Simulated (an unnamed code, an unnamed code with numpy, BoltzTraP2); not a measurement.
# CsCuBr2 (invented, alpha-NaFeO2 type): band edges, effective masses and transport, part 2 of 3

Wanted: the gap, valleys, effective masses and constant-relaxation-time transport of CsCuBr2 (invented, alpha-NaFeO2 type).

unnamed code; DFT PBE, scalar-relativistic, plane waves, PAW.

So far, gap on the ground-state mesh (eV): step 2 (a first look on a coarse mesh) 1.14; step 3 (rough relaxation) 1.08; step 4 (relaxation) 1.09; step 5 (tighter thresholds) 1.09; step 7 (curvature at the band edges) 1.09.

**8. Transport from the interpolated bands**

Boltzmann transport with one relaxation time: doping only moves the chemical potential, and τ drops out of the Seebeck and Hall coefficients.

This step: DFT PBE, scalar-relativistic, plane waves, PAW (unnamed code with numpy post-processing).

This step gave:

| Property | Result |
| --- | --- |
| hole density-of-states mass at 300 K | 8.72 m_e, all valleys |
| electron density-of-states mass at 300 K | 0.3 m_e, all valleys; rough where light |
| gap used | 1.092 eV |

Rigid bands, constant relaxation time; rows that the mesh does not resolve are left out; y agrees with x. Transport, by row, the first 40 of 47 rows:

```
T (K)  doping (cm^-3, + holes)  mu - E_VBM (eV)  S x (uV/K)  S z (uV/K)  sigma/tau x (1/(Ω m s))  sigma/tau z (1/(Ω m s))  kappa_e/tau x (W/(m K s))  kappa_e/tau z (W/(m K s))  S² sigma/tau x (W/(m K² s))  S² sigma/tau z (W/(m K² s))  R_H, B along z (cm³/C)  Lorenz number (1e-8 V²/K²)  conductivity mass (m_e)  minority/majority carriers  mean S with tau ~ 1/DOS (uV/K)
  300                 -1.00e21            1.958       -11.5        -3.7                  5.35e19                  3.34e19                    3.91e14                    2.36e14                       7.08e9                       4.56e8                 -0.0061                        2.42                    0.602                    8.10e-34                             7.6
  300                 -3.00e20            1.559       -22.5       -20.3                  2.24e19                  1.71e19                    1.62e14                    1.23e14                      1.13e10                       7.02e9                 -0.0208                        2.41                     0.41                    1.40e-26                            -6.6
  300                 -1.00e20            1.334       -43.8       -41.9                  8.64e18                  6.99e18                    6.10e13                    4.91e13                      1.66e10                      1.23e10                 -0.0625                        2.35                    0.348                    2.50e-22                             -23
  300                 -3.00e19            1.201       -89.8       -88.3                  2.78e18                  2.32e18                    1.82e13                    1.51e13                      2.24e10                      1.81e10                  -0.208                        2.18                    0.322                    1.40e-19                           -59.3
  300                 -1.00e19            1.135      -156.6      -155.6                  9.54e17                  8.02e17                    5.75e12                    4.79e12                      2.34e10                      1.94e10                  -0.624                           2                    0.312                    5.40e-18                          -117.6
  300                 -3.00e18             1.09      -248.1      -247.3                  2.90e17                  2.44e17                    1.65e12                    1.38e12                      1.78e10                      1.49e10                   -2.08                         1.9                    0.308                    1.00e-16                          -203.6
  300                 -1.00e18            1.057        -339      -338.2                  9.70e16                  8.18e16                    5.43e11                    4.53e11                      1.11e10                       9.36e9                   -6.23                        1.86                    0.307                    1.10e-15                          -292.3
  300                 -1.00e17            0.996      -535.7      -534.8                  9.72e15                  8.20e15                    5.38e10                    4.50e10                       2.79e9                       2.35e9                   -62.3                        1.84                    0.306                    1.20e-13                          -487.9
  300                  1.00e17           0.2268       973.8       963.3                  8.27e14                  1.75e14                     3.52e9                     8.77e8                       7.84e8                       1.63e8                    75.6                        1.44                     4.62                    1.20e-13                             882
  300                  1.00e18           0.1673       775.4       764.9                  8.27e15                  1.75e15                    3.52e10                     8.77e9                       4.97e9                       1.03e9                    7.56                        1.44                     4.62                    1.20e-15                           683.6
  300                  3.00e18           0.1389       680.8       670.3                  2.48e16                  5.26e15                    1.06e11                    2.63e10                      1.15e10                       2.36e9                    2.52                        1.44                     4.62                    1.30e-16                             589
  300                  1.00e19           0.1077       577.2       566.8                  8.25e16                  1.75e16                    3.51e11                    8.75e10                      2.75e10                       5.62e9                   0.756                        1.44                     4.63                    1.20e-17                           485.4
  300                  3.00e19           0.0791         483       472.7                  2.47e17                  5.22e16                    1.05e12                    2.61e11                      5.76e10                      1.17e10                   0.252                        1.44                     4.65                    1.30e-18                           391.3
  300                  1.00e20           0.0474       380.7         371                  8.14e17                  1.71e17                    3.45e12                    8.60e11                      1.18e11                      2.36e10                  0.0754                        1.44                      4.7                    1.20e-19                           289.6
  300                  3.00e20           0.0174       289.8       281.7                  2.37e18                  4.93e17                    9.95e12                    2.49e12                      1.99e11                      3.91e10                   0.025                        1.43                     4.85                    1.20e-20                           200.5
  300                  1.00e21          -0.0187       196.2       192.7                  7.24e18                  1.46e18                    2.95e13                    7.49e12                      2.79e11                      5.41e10                 0.00729                        1.39                     5.31                    9.10e-22                             115
  600                 -1.00e21             1.95       -23.4        -3.2                  5.29e19                  3.21e19                    7.64e14                    4.01e14                      2.89e10                       3.29e8                -0.00614                        2.33                    0.613                    1.10e-16                            14.1
  600                 -3.00e20            1.552         -45       -40.4                  2.21e19                  1.68e19                    3.10e14                    2.31e14                      4.47e10                      2.73e10                 -0.0208                        2.33                    0.416                    8.00e-13                           -14.3
  600                 -1.00e20            1.324       -84.7       -81.1                  8.47e18                  6.80e18                    1.11e14                    8.77e13                      6.07e10                      4.48e10                 -0.0626                        2.18                    0.356                    2.00e-10                           -48.3
  600                 -3.00e19             1.18      -155.5      -152.5                  2.70e18                  2.23e18                    3.25e13                    2.61e13                      6.54e10                      5.19e10                  -0.209                        1.99                    0.332                     1.10e-8                          -111.8
  600                 -1.00e19            1.096      -237.8      -235.2                  9.20e17                  7.65e17                    1.05e13                    8.50e12                      5.21e10                      4.23e10                  -0.626                        1.89                    0.324                     1.60e-7                          -190.1
  600                 -3.00e18            1.024      -336.8      -334.3                  2.78e17                  2.32e17                    3.11e12                    2.52e12                      3.16e10                      2.59e10                   -2.08                        1.85                    0.322                     2.20e-6                            -287
  600                 -1.00e18           0.9644      -430.1      -427.6                  9.30e16                  7.75e16                    1.03e12                    8.36e11                      1.72e10                      1.42e10                   -6.25                        1.83                    0.321                     2.10e-5                          -379.6
  600                 -1.00e17           0.8442      -627.4      -625.2                  9.33e15                  7.78e15                    1.06e11                    8.43e10                       3.67e9                       3.04e9                   -62.4                        1.87                     0.32                      0.0021                          -576.9
  600                  1.00e17           0.5258       955.5       764.4                  5.06e14                  1.24e14                    5.75e10                    4.31e10                       4.62e8                     72300000                    32.4                        23.2                     7.46                      0.0021                          -904.2
  600                  1.00e18           0.4069       842.6       858.9                  4.85e15                  1.07e15                    2.51e10                    1.17e10                       3.44e9                       7.90e8                    8.36                       0.959                     7.85                     2.10e-5                           654.7
  600                  3.00e18           0.3501       748.7       767.2                  1.45e16                  3.21e15                    6.00e10                    2.20e10                       8.15e9                       1.89e9                     2.8                       0.733                     7.85                     2.40e-6                           685.7
  600                  1.00e19           0.2878       645.1       663.9                  4.84e16                  1.07e16                    1.94e11                    6.85e10                      2.02e10                       4.71e9                   0.842                       0.707                     7.86                     2.10e-7                           597.4
  600                  3.00e19           0.2309       550.5       569.3                  1.45e17                  3.20e16                    5.79e11                    2.04e11                      4.40e10                      1.04e10                    0.28                       0.705                     7.87                     2.40e-8                           504.1
  600                  1.00e20           0.1683       446.8       465.9                  4.82e17                  1.06e17                    1.92e12                    6.76e11                      9.61e10                      2.31e10                   0.084                       0.704                     7.91                     2.10e-9                           401.1
  600                  3.00e20           0.1105       352.3         372                  1.43e18                  3.15e17                    5.69e12                    2.00e12                      1.77e11                      4.36e10                  0.0279                       0.704                     8.01                    2.30e-10                           307.9
  600                  1.00e21           0.0449       248.9       270.8                  4.54e18                  1.01e18                    1.81e13                    6.43e12                      2.81e11                      7.42e10                 0.00827                       0.705                     8.37                    1.90e-11                           209.2
  900                 -3.00e20             1.54       -66.9       -59.1                  2.16e19                  1.62e19                    4.36e14                    3.08e14                      9.70e10                      5.67e10                 -0.0209                         2.2                    0.426                     4.00e-8                           -23.7
  900                 -1.00e20            1.305      -119.9      -114.5                  8.23e18                  6.54e18                    1.53e14                    1.16e14                      1.18e11                      8.57e10                 -0.0628                        2.04                    0.368                     2.50e-6                           -73.1
  900                 -3.00e19            1.145      -202.4      -197.7                  2.61e18                  2.12e18                    4.51e13                    3.50e13                      1.07e11                      8.29e10                  -0.209                         1.9                    0.346                     6.50e-5                          -151.3
  900                 -1.00e19            1.038      -289.7      -285.4                  8.86e17                  7.25e17                    1.49e13                    1.16e13                      7.43e10                      5.90e10                  -0.627                        1.84                    0.339                     7.70e-4                          -236.6
  900                 -3.00e18           0.9378      -389.5      -385.7                  2.70e17                  2.21e17                    4.67e12                    3.54e12                      4.09e10                      3.29e10                   -2.07                        1.88                    0.336                      0.0093                          -336.1
  900                 -1.00e18           0.8558      -473.6      -472.5                  9.68e16                  7.93e16                    2.19e12                    1.39e12                      2.17e10                      1.77e10                   -5.77                        2.35                        -                       0.075                          -423.8
  900                 -1.00e17            0.768      -533.6      -557.7                  3.23e16                  2.60e16                    2.32e12                    8.66e11                       9.19e9                       8.09e9                   -16.9                        6.75                        -                        0.72                          -520.3
  900                  1.00e17            0.742      -525.4      -574.6                  2.37e16                  1.88e16                    2.83e12                    9.30e11                       6.55e9                       6.21e9                   -22.4                        11.1                        -                        0.72                          -551.5
```

Mean of the diagonal. The Seebeck coefficient by p-type doping:

```
p-type doping (cm^-3)  300 K (μV/K)  600 K (μV/K)  900 K (μV/K)
               1.0e17           970           892          -542
               1.0e18           772           848          -287
               3.0e18           677           755           320
               1.0e19           574           651           611
               3.0e19           480           557           572
               1.0e20           377           453           475
               3.0e20           287           359           380
               1.0e21           195           256           276
```

The density of states has structure finer than the step of the table below, so its rows give means over 0.1 eV, whole bins alone (the curve runs from -1.5 to 2.58 eV). Peaks (eV: height): -0.74: 53.0, -0.64: 60.0, -0.26: 30.6, -0.12: 21.5.

Density of states against energy, zero at the valence-band maximum; means over each step:

```
energy (eV)  density of states (states/eV/cell)
       -0.9                                   0
       -0.8                                5.35
       -0.7                                27.6
       -0.6                                27.1
       -0.5                                   0
       -0.4                                   0
       -0.3                                10.1
       -0.2                                13.8
       -0.1                                14.8
        0.0                                1.42
        0.1                                   0
        0.2                                   0
        0.3                                   0
        0.4                                   0
        0.5                                   0
        0.6                                   0
        0.7                                   0
        0.8                                   0
        0.9                                   0
        1.0                                   0
        1.1                              0.0133
        1.2                              0.0479
        1.3                              0.0731
        1.4                              0.0970
        1.5                               0.124
        1.6                               0.152
        1.7                               0.187
        1.8                               0.228
        1.9                               0.281
        2.0                               0.354
        2.1                               0.486
        2.2                               0.572
        2.3                               0.620
        2.4                               0.700
        2.5                                1.01
```

The hot, lightly doped rows show conduction by both carriers. Its onset is set by the gap, which a semilocal level does not get right.

Settings: bands on 18×18×18 points, 3240 star functions (5 a point), sums on 120×120×120; no shift of the gap.

The thermal density-of-states mass of electrons, 0.3 mₑ, agrees with 0.30 mₑ from the curvature and the valley count.

Wall times in the study that this comes from, which may hold more runs than are used here (unnamed code, PBE, CsCuBr2, 4 atoms, cutoff 420 eV), all on 2 threads of Intel Xeon Platinum 8488C (Sapphire Rapids), shared host:

| run | k-mesh | dense mesh | runs | wall time |
| --- | --- | --- | --- | --- |
| SCF | 6×6×6 | – | 1 | 2.5 s |
| cell relaxation | 6×6×6 | – | 1 | 18 s |
| cell relaxation | 9×9×9 | – | 2 | 20 to 27 s each |
| SCF, dense-mesh levels and bands, from a saved state | 9×9×9 | 18×18×18 | 1 | 29 s |
| SCF and states at listed k-points, from a saved state | 9×9×9 | – | 1 | 12 s |

(Part 2 of 3 ends here.)

[Launcher and loader lines and one remark on files are left out of these logs.]

[Logs are printed without paths, hosts, clocks, repeated set-up lines and the standing remarks that a program may print on its own settings, such as how far it seeks lower states.]

[Hosts, paths, dates, database ids (printed as entryN), source tags and the programs' standing remarks are cut or masked in the printed files.]
